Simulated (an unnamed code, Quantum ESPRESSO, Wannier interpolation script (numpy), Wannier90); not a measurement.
# 1T WS2 monolayer: spin Hall conductivity from Wannier functions, part 2 of 2

Aim: the intrinsic spin Hall conductivity of 1T WS2 monolayer and its change with filling.

unnamed code; PBE, plane waves, spinors with spin–orbit coupling; Wannier interpolation.

So far. Step 5 (Topological invariants): The Z₂ index is 1: the filled bands are those of a quantum spin Hall system, with protected edge states across the direct gap. But these bands overlap the next ones in energy by 0.54 eV, so the system conducts: the index belongs to the lowest 26 bands, and no quantised response follows. Step 6 (The Wannier set): The run wrote the overlaps, projections and energies for the next step.

### 7. Sums over the zone

Level of this step: Wannier interpolation of PBE plane-wave DFT on spinors with spin-orbit coupling, PAW potentials; rigid bands, intrinsic parts (Wannier interpolation script (numpy)).

The spin Berry curvature peaks sharply where spin–orbit coupling splits states near the Fermi energy, so the sum is repeated on finer meshes, and a temperature smooths the occupation step.

A script picks the subspace from the projections, lowers the spread by a short descent, and takes spin and orbital operators from the orthonormalised projections. Pairs of states closer than 0.02 eV are damped in the spin and orbital sums (the key broadening serves the optics alone). Meshes are rounded to multiples of the Wannier mesh, and the results are averaged over the point group, which imposes its zeros and equalities. The tops of the windows are set anew from the energies on the Wannier mesh. The cell holds 16.1 Å along the normal, vacuum included. Logs give S/cm of that cell; tables and results give the sheet's conductance, and components with a current or field along the normal have no meaning.

The input, berry.in:

```
seed = w
model = projections
fermi_energy = 1.38168
temperature = 100
threads = 4
electrons = 18
meshes = 60 60 1  125 125 1  190 190 1
reduce_mesh = true
outer_window = -14.2 12.67
frozen_window = -14.2 4.38
subspace_iterations = 15
spread_steps = 150
start = atomic
broadening = 0.1
bands_file = bands.tsv
path = 0 0 0  0.5 -0 0  0.33333333 0.33333333 0  0 0 0
check_window = 1.5
```

Command:

```
> python berry.py berry.in
```

Output:

```text
Wannier interpolation of Berry-phase quantities

 bands 58, functions 28, k-points 25 (5 5 1), neighbours 8
 states in the outer window: 44 to 48; frozen: 22 to 24
 subspace: Omega_I = 37.4682 A^2 after 15 iterations; least singular value of the projections 3.24e-01; spread descent 111 steps; share on the trial orbitals 0.9854
 total spread 44.1159 A^2
   n      centre (A)                     spread (A^2)
   1    0.0000    0.0000    8.0400     2.3025
   2    0.0000    0.0000    8.0400     2.3025
   3    0.0000    0.0000    8.0400     2.6834
   4    0.0000    0.0000    8.0400     2.6834
   5    0.0000    0.0000    8.0400     1.6526
   6    0.0000    0.0000    8.0400     1.6526
[...]
sums are averaged over 24 operations of the point group (12 with time reversal)
 Fermi level of the model for 18 electrons at 100 K: 1.3930 eV (+11 meV from the typed one)

 bands on the path within 1.5 eV of the Fermi level: miss against the run's own, r.m.s. 56.0 meV, largest 153 meV (466 levels)
 model ready after 6 s

 anomalous Hall conductivity at the Fermi level (S/cm)
   mesh            T = 0: yz          zx          xy    |  T: yz          zx          xy       seconds   points summed
   60   60    1          0.0         0.0         0.0  |         0.0         0.0         0.0       3.5      3600
  125  125    1          0.0         0.0         0.0  |         0.0         0.0         0.0       1.7      1625
  190  190    1          0.0         0.0         0.0  |         0.0         0.0         0.0       3.4      3500
 mesh 60 60 1: spin Hall z:xy x:yz y:zx    -103.1     -10.5     -10.9; orbital    -959.3     124.2    1661.1; Nernst   0.000   0.000   0.000
 mesh 125 125 1: spin Hall z:xy x:yz y:zx    -126.5     -10.2     -10.5; orbital    -952.0     124.5    1627.9; Nernst   0.000   0.000   0.000
 mesh 190 190 1: spin Hall z:xy x:yz y:zx    -127.4     -10.2     -10.5; orbital    -957.3     124.2    1631.3; Nernst   0.000   0.000   0.000
 largest part removed by the averaging on the shifted mesh 60 60 1 (noise of model and mesh): ahc 0, shc 13, ohc 65

 at the Fermi level, T = 100 K: states below 18.003, density of states 1.092 /eV a cell
[...]
plasma energies xx yy zz (eV):    2.483    2.483    0.000
[...]
spin Hall conductivity ((hbar/e) S/cm); rows current, columns field
   x       -58.6        0.0        0.0
             0.0       58.6      -10.2
             0.0       10.5        0.0
   y         0.0       58.6       10.2
            58.6        0.0        0.0
           -10.5        0.0        0.0
   z         0.0     -127.4        0.0
           127.4        0.0        0.0
             0.0        0.0        0.0
 orbital (atom-centred) Hall conductivity ((hbar/e) S/cm); rows current, columns field
   x       144.4        0.0        0.0
             0.0     -144.4      124.2
             0.0    -1631.3        0.0
   y         0.0     -144.4     -124.2
          -144.4        0.0        0.0
          1631.3        0.0        0.0
   z         0.0     -957.3        0.0
           957.3        0.0        0.0
             0.0        0.0        0.0
[...]
done after 15 s
```

The job ended after 16 s (4 threads of Intel Xeon at 2.70GHz, shared host; peak memory 0.12 GiB).

The model misses the run's bands near the Fermi energy by more than 50 meV r.m.s. or 400 meV, so its sums are not taken as properties.

Numbers from this step:

```yaml
least_singular_value_of_the_projections: 0.3238
miss_along_the_path_near_the_fermi_energy_r_m_s: 0.05601 eV
miss_along_the_path_near_the_fermi_energy_largest: 0.1533 eV
```

### 8. Another try

One choice of the model is changed to see whether the results hang on it: no averaging over the point group.

Edit berry.in of step 7 so:

```diff
@@ -6,4 +6,3 @@
 electrons = 18
-meshes = 60 60 1  125 125 1  190 190 1
-reduce_mesh = true
+meshes = 60 60 1
 outer_window = -14.2 12.67
@@ -14,2 +13,4 @@
 broadening = 0.1
+symmetrise = false
+reduce_mesh = false
 bands_file = bands.tsv
```

Command:

```
> python berry.py berry.in
```

Output:

```text
Wannier interpolation of Berry-phase quantities

 bands 58, functions 28, k-points 25 (5 5 1), neighbours 8
 states in the outer window: 44 to 48; frozen: 22 to 24
 subspace: Omega_I = 37.4682 A^2 after 15 iterations; least singular value of the projections 3.24e-01; spread descent 111 steps; share on the trial orbitals 0.9854
 total spread 44.1159 A^2
   n      centre (A)                     spread (A^2)
   1    0.0000    0.0000    8.0400     2.3025
   2    0.0000    0.0000    8.0400     2.3025
   3    0.0000    0.0000    8.0400     2.6834
   4    0.0000    0.0000    8.0400     2.6834
   5    0.0000    0.0000    8.0400     1.6526
   6    0.0000    0.0000    8.0400     1.6526
[...]
sums are averaged over 1 operations of the point group (0 with time reversal)
 Fermi level of the model for 18 electrons at 100 K: 1.3883 eV (+7 meV from the typed one)

 bands on the path within 1.5 eV of the Fermi level: miss against the run's own, r.m.s. 55.4 meV, largest 153 meV (464 levels)
 model ready after 7 s

 anomalous Hall conductivity at the Fermi level (S/cm)
   mesh            T = 0: yz          zx          xy    |  T: yz          zx          xy       seconds   points summed
   60   60    1         -0.1         0.0         0.7  |         0.0         0.0         0.3       3.9      3600
 mesh 60 60 1: spin Hall z:xy x:yz y:zx     -96.4      -9.9     -10.5; orbital    -985.9     125.0    1603.2; Nernst   0.000   0.000  -0.005
 largest part removed by the averaging on the shifted mesh 60 60 1 (noise of model and mesh): ahc 0, shc 0, ohc 0

 at the Fermi level, T = 100 K: states below 18.002, density of states 0.974 /eV a cell
 anomalous Nernst conductivity yz zx xy (A/(m K)):     0.000     0.000    -0.005
 plasma energies xx yy zz (eV):    1.889    2.196    0.000
[...]
orbital moment about the atoms (muB):  -0.0001   0.0000   0.0000
 spin Hall conductivity ((hbar/e) S/cm); rows current, columns field
   x       -64.0       -3.6       -0.2
            -2.5       57.7       -9.9
             0.1       11.1        0.0
   y         4.3       69.6       10.8
            45.8       -7.3        0.2
           -10.5       -0.1        0.0
   z         2.6      -96.4        0.5
           110.5       -0.3       -0.1
            -0.3       -0.2        0.0
 orbital (atom-centred) Hall conductivity ((hbar/e) S/cm); rows current, columns field
   x       168.4      -14.1        1.3
            -4.0     -142.9      125.0
            -3.1    -1733.8        1.4
   y       -17.4      -84.0     -124.6
          -135.7        0.1       -0.3
          1603.2        9.7        0.9
   z       -31.8     -985.9       -0.8
           933.7       10.9        0.1
            -4.5       13.4       -0.2
 Berry curvature dipole D_ab:   0.0002   0.0000   0.0048  -0.0002   0.0000  -0.0022   0.0000   0.0000   0.0000

[...]
done after 11 s
```

Wall time 12 s (4 threads); peak memory 0.11 GiB; 23 s of CPU time.

This step gave:

```yaml
gauge_invariant_spread: 37.47 Å²
miss_along_the_path_near_the_fermi_energy_r_m_s: 0.05539 eV
miss_along_the_path_near_the_fermi_energy_largest: 0.1533 eV
total_spread: 44.12 Å²
```

The miss along the path goes from 56 to 55 meV r.m.s. That is beyond the limits, so its sums don't count.

### 9. A changed input

One choice of the model is changed to see whether the results hang on it: neither subspace iterations nor spread descent (projections alone).

The input, berry.in:

```
seed = w
model = projections
fermi_energy = 1.38168
temperature = 100
threads = 4
electrons = 18
meshes = 60 60 1  125 125 1
reduce_mesh = true
outer_window = -14.2 12.67
frozen_window = -14.2 4.38
start = atomic
broadening = 0.1
spread_steps = 0
subspace_iterations = 0
bands_file = bands.tsv
path = 0 0 0  0.5 -0 0  0.33333333 0.33333333 0  0 0 0
check_window = 1.5
```

Command:

```
> python berry.py berry.in
```

Output:

```text
Wannier interpolation of Berry-phase quantities

 bands 58, functions 28, k-points 25 (5 5 1), neighbours 8
 states in the outer window: 44 to 48; frozen: 22 to 24
 subspace: Omega_I = 38.5389 A^2 [...]; least singular value of the projections 3.28e-01; [...]; share on the trial orbitals 0.9904
 total spread 50.6314 A^2
   n      centre (A)                     spread (A^2)
   1    0.0000    0.0000    8.0400     4.3070
   2    0.0000    0.0000    8.0400     4.3070
   3    0.0000    0.0000    8.0400     1.6436
   4    0.0000    0.0000    8.0400     1.6436
   5    0.0000    0.0000    8.0400     1.6395
   6    0.0000    0.0000    8.0400     1.6395
[...]
sums are averaged over 24 operations of the point group (12 with time reversal)
 Fermi level of the model for 18 electrons at 100 K: 1.3870 eV (+5 meV from the typed one)

 bands on the path within 1.5 eV of the Fermi level: miss against the run's own, r.m.s. 54.3 meV, largest 149 meV (464 levels)
 model ready after 1 s

 anomalous Hall conductivity at the Fermi level (S/cm)
   mesh            T = 0: yz          zx          xy    |  T: yz          zx          xy       seconds   points summed
   60   60    1          0.0         0.0         0.0  |         0.0         0.0         0.0       2.8      3600
  125  125    1          0.0         0.0         0.0  |         0.0         0.0         0.0       1.2      1625
 mesh 60 60 1: spin Hall z:xy x:yz y:zx    -101.0      -8.8      -9.8; orbital    -939.1     118.6    1663.9; Nernst   0.000   0.000   0.000
 mesh 125 125 1: spin Hall z:xy x:yz y:zx    -100.9      -8.8      -9.7; orbital    -941.1     118.5    1665.1; Nernst   0.000   0.000   0.000
 largest part removed by the averaging on the shifted mesh 60 60 1 (noise of model and mesh): ahc 0, shc 7, ohc 3

 at the Fermi level, T = 100 K: states below 17.998, density of states 1.262 /eV a cell
[...]
plasma energies xx yy zz (eV):    2.478    2.478    0.000
[...]
spin Hall conductivity ((hbar/e) S/cm); rows current, columns field
   x       -63.1        0.0        0.0
             0.0       63.1       -8.8
             0.0        9.7        0.0
   y         0.0       63.1        8.8
            63.1        0.0        0.0
            -9.7        0.0        0.0
   z         0.0     -100.9        0.0
           100.9        0.0        0.0
             0.0        0.0        0.0
 orbital (atom-centred) Hall conductivity ((hbar/e) S/cm); rows current, columns field
   x       119.7        0.0        0.0
             0.0     -119.7      118.5
             0.0    -1665.1        0.0
   y         0.0     -119.7     -118.5
          -119.7        0.0        0.0
          1665.1        0.0        0.0
   z         0.0     -941.1        0.0
           941.1        0.0        0.0
             0.0        0.0        0.0
[...]
done after 5 s
```

Wall time 5.5 s (4 threads); peak memory 0.12 GiB.

This step gave:

- gauge-invariant spread: 38.54 Å²
- miss along the path near the Fermi energy, r.m.s.: 0.05427 eV
- miss along the path near the Fermi energy, largest: 0.1494 eV
- total spread: 50.63 Å²

The miss along the path goes from 56 to 54 meV r.m.s. That is beyond the limits, so its sums don't count.

### 10. What came out

| Quantity | Value |
| --- | --- |
| Hall conductivities | none obtained |

No Hall value is taken from this chain: the model missed its limits, as told above.

[Logs and program files are shortened in this print: banners, set-up blocks, solver, clock and traceback lines can be left out without a mark of their own.]

[Logs are printed without paths, hosts, clocks, repeated set-up lines and the standing remarks that a program may print on its own settings, such as how far it seeks lower states.]

[Hosts, paths, dates, database ids (printed as entryN), source tags and the programs' standing remarks are cut or masked in the printed files.]

[Where a cell is said to come from a database of computed structures, the database is the Materials Project.]

[Lattice constants of own cells that a recipe calls measured were typed without a cited source.]

[This study's Quantum ESPRESSO runs used version 7.5.]
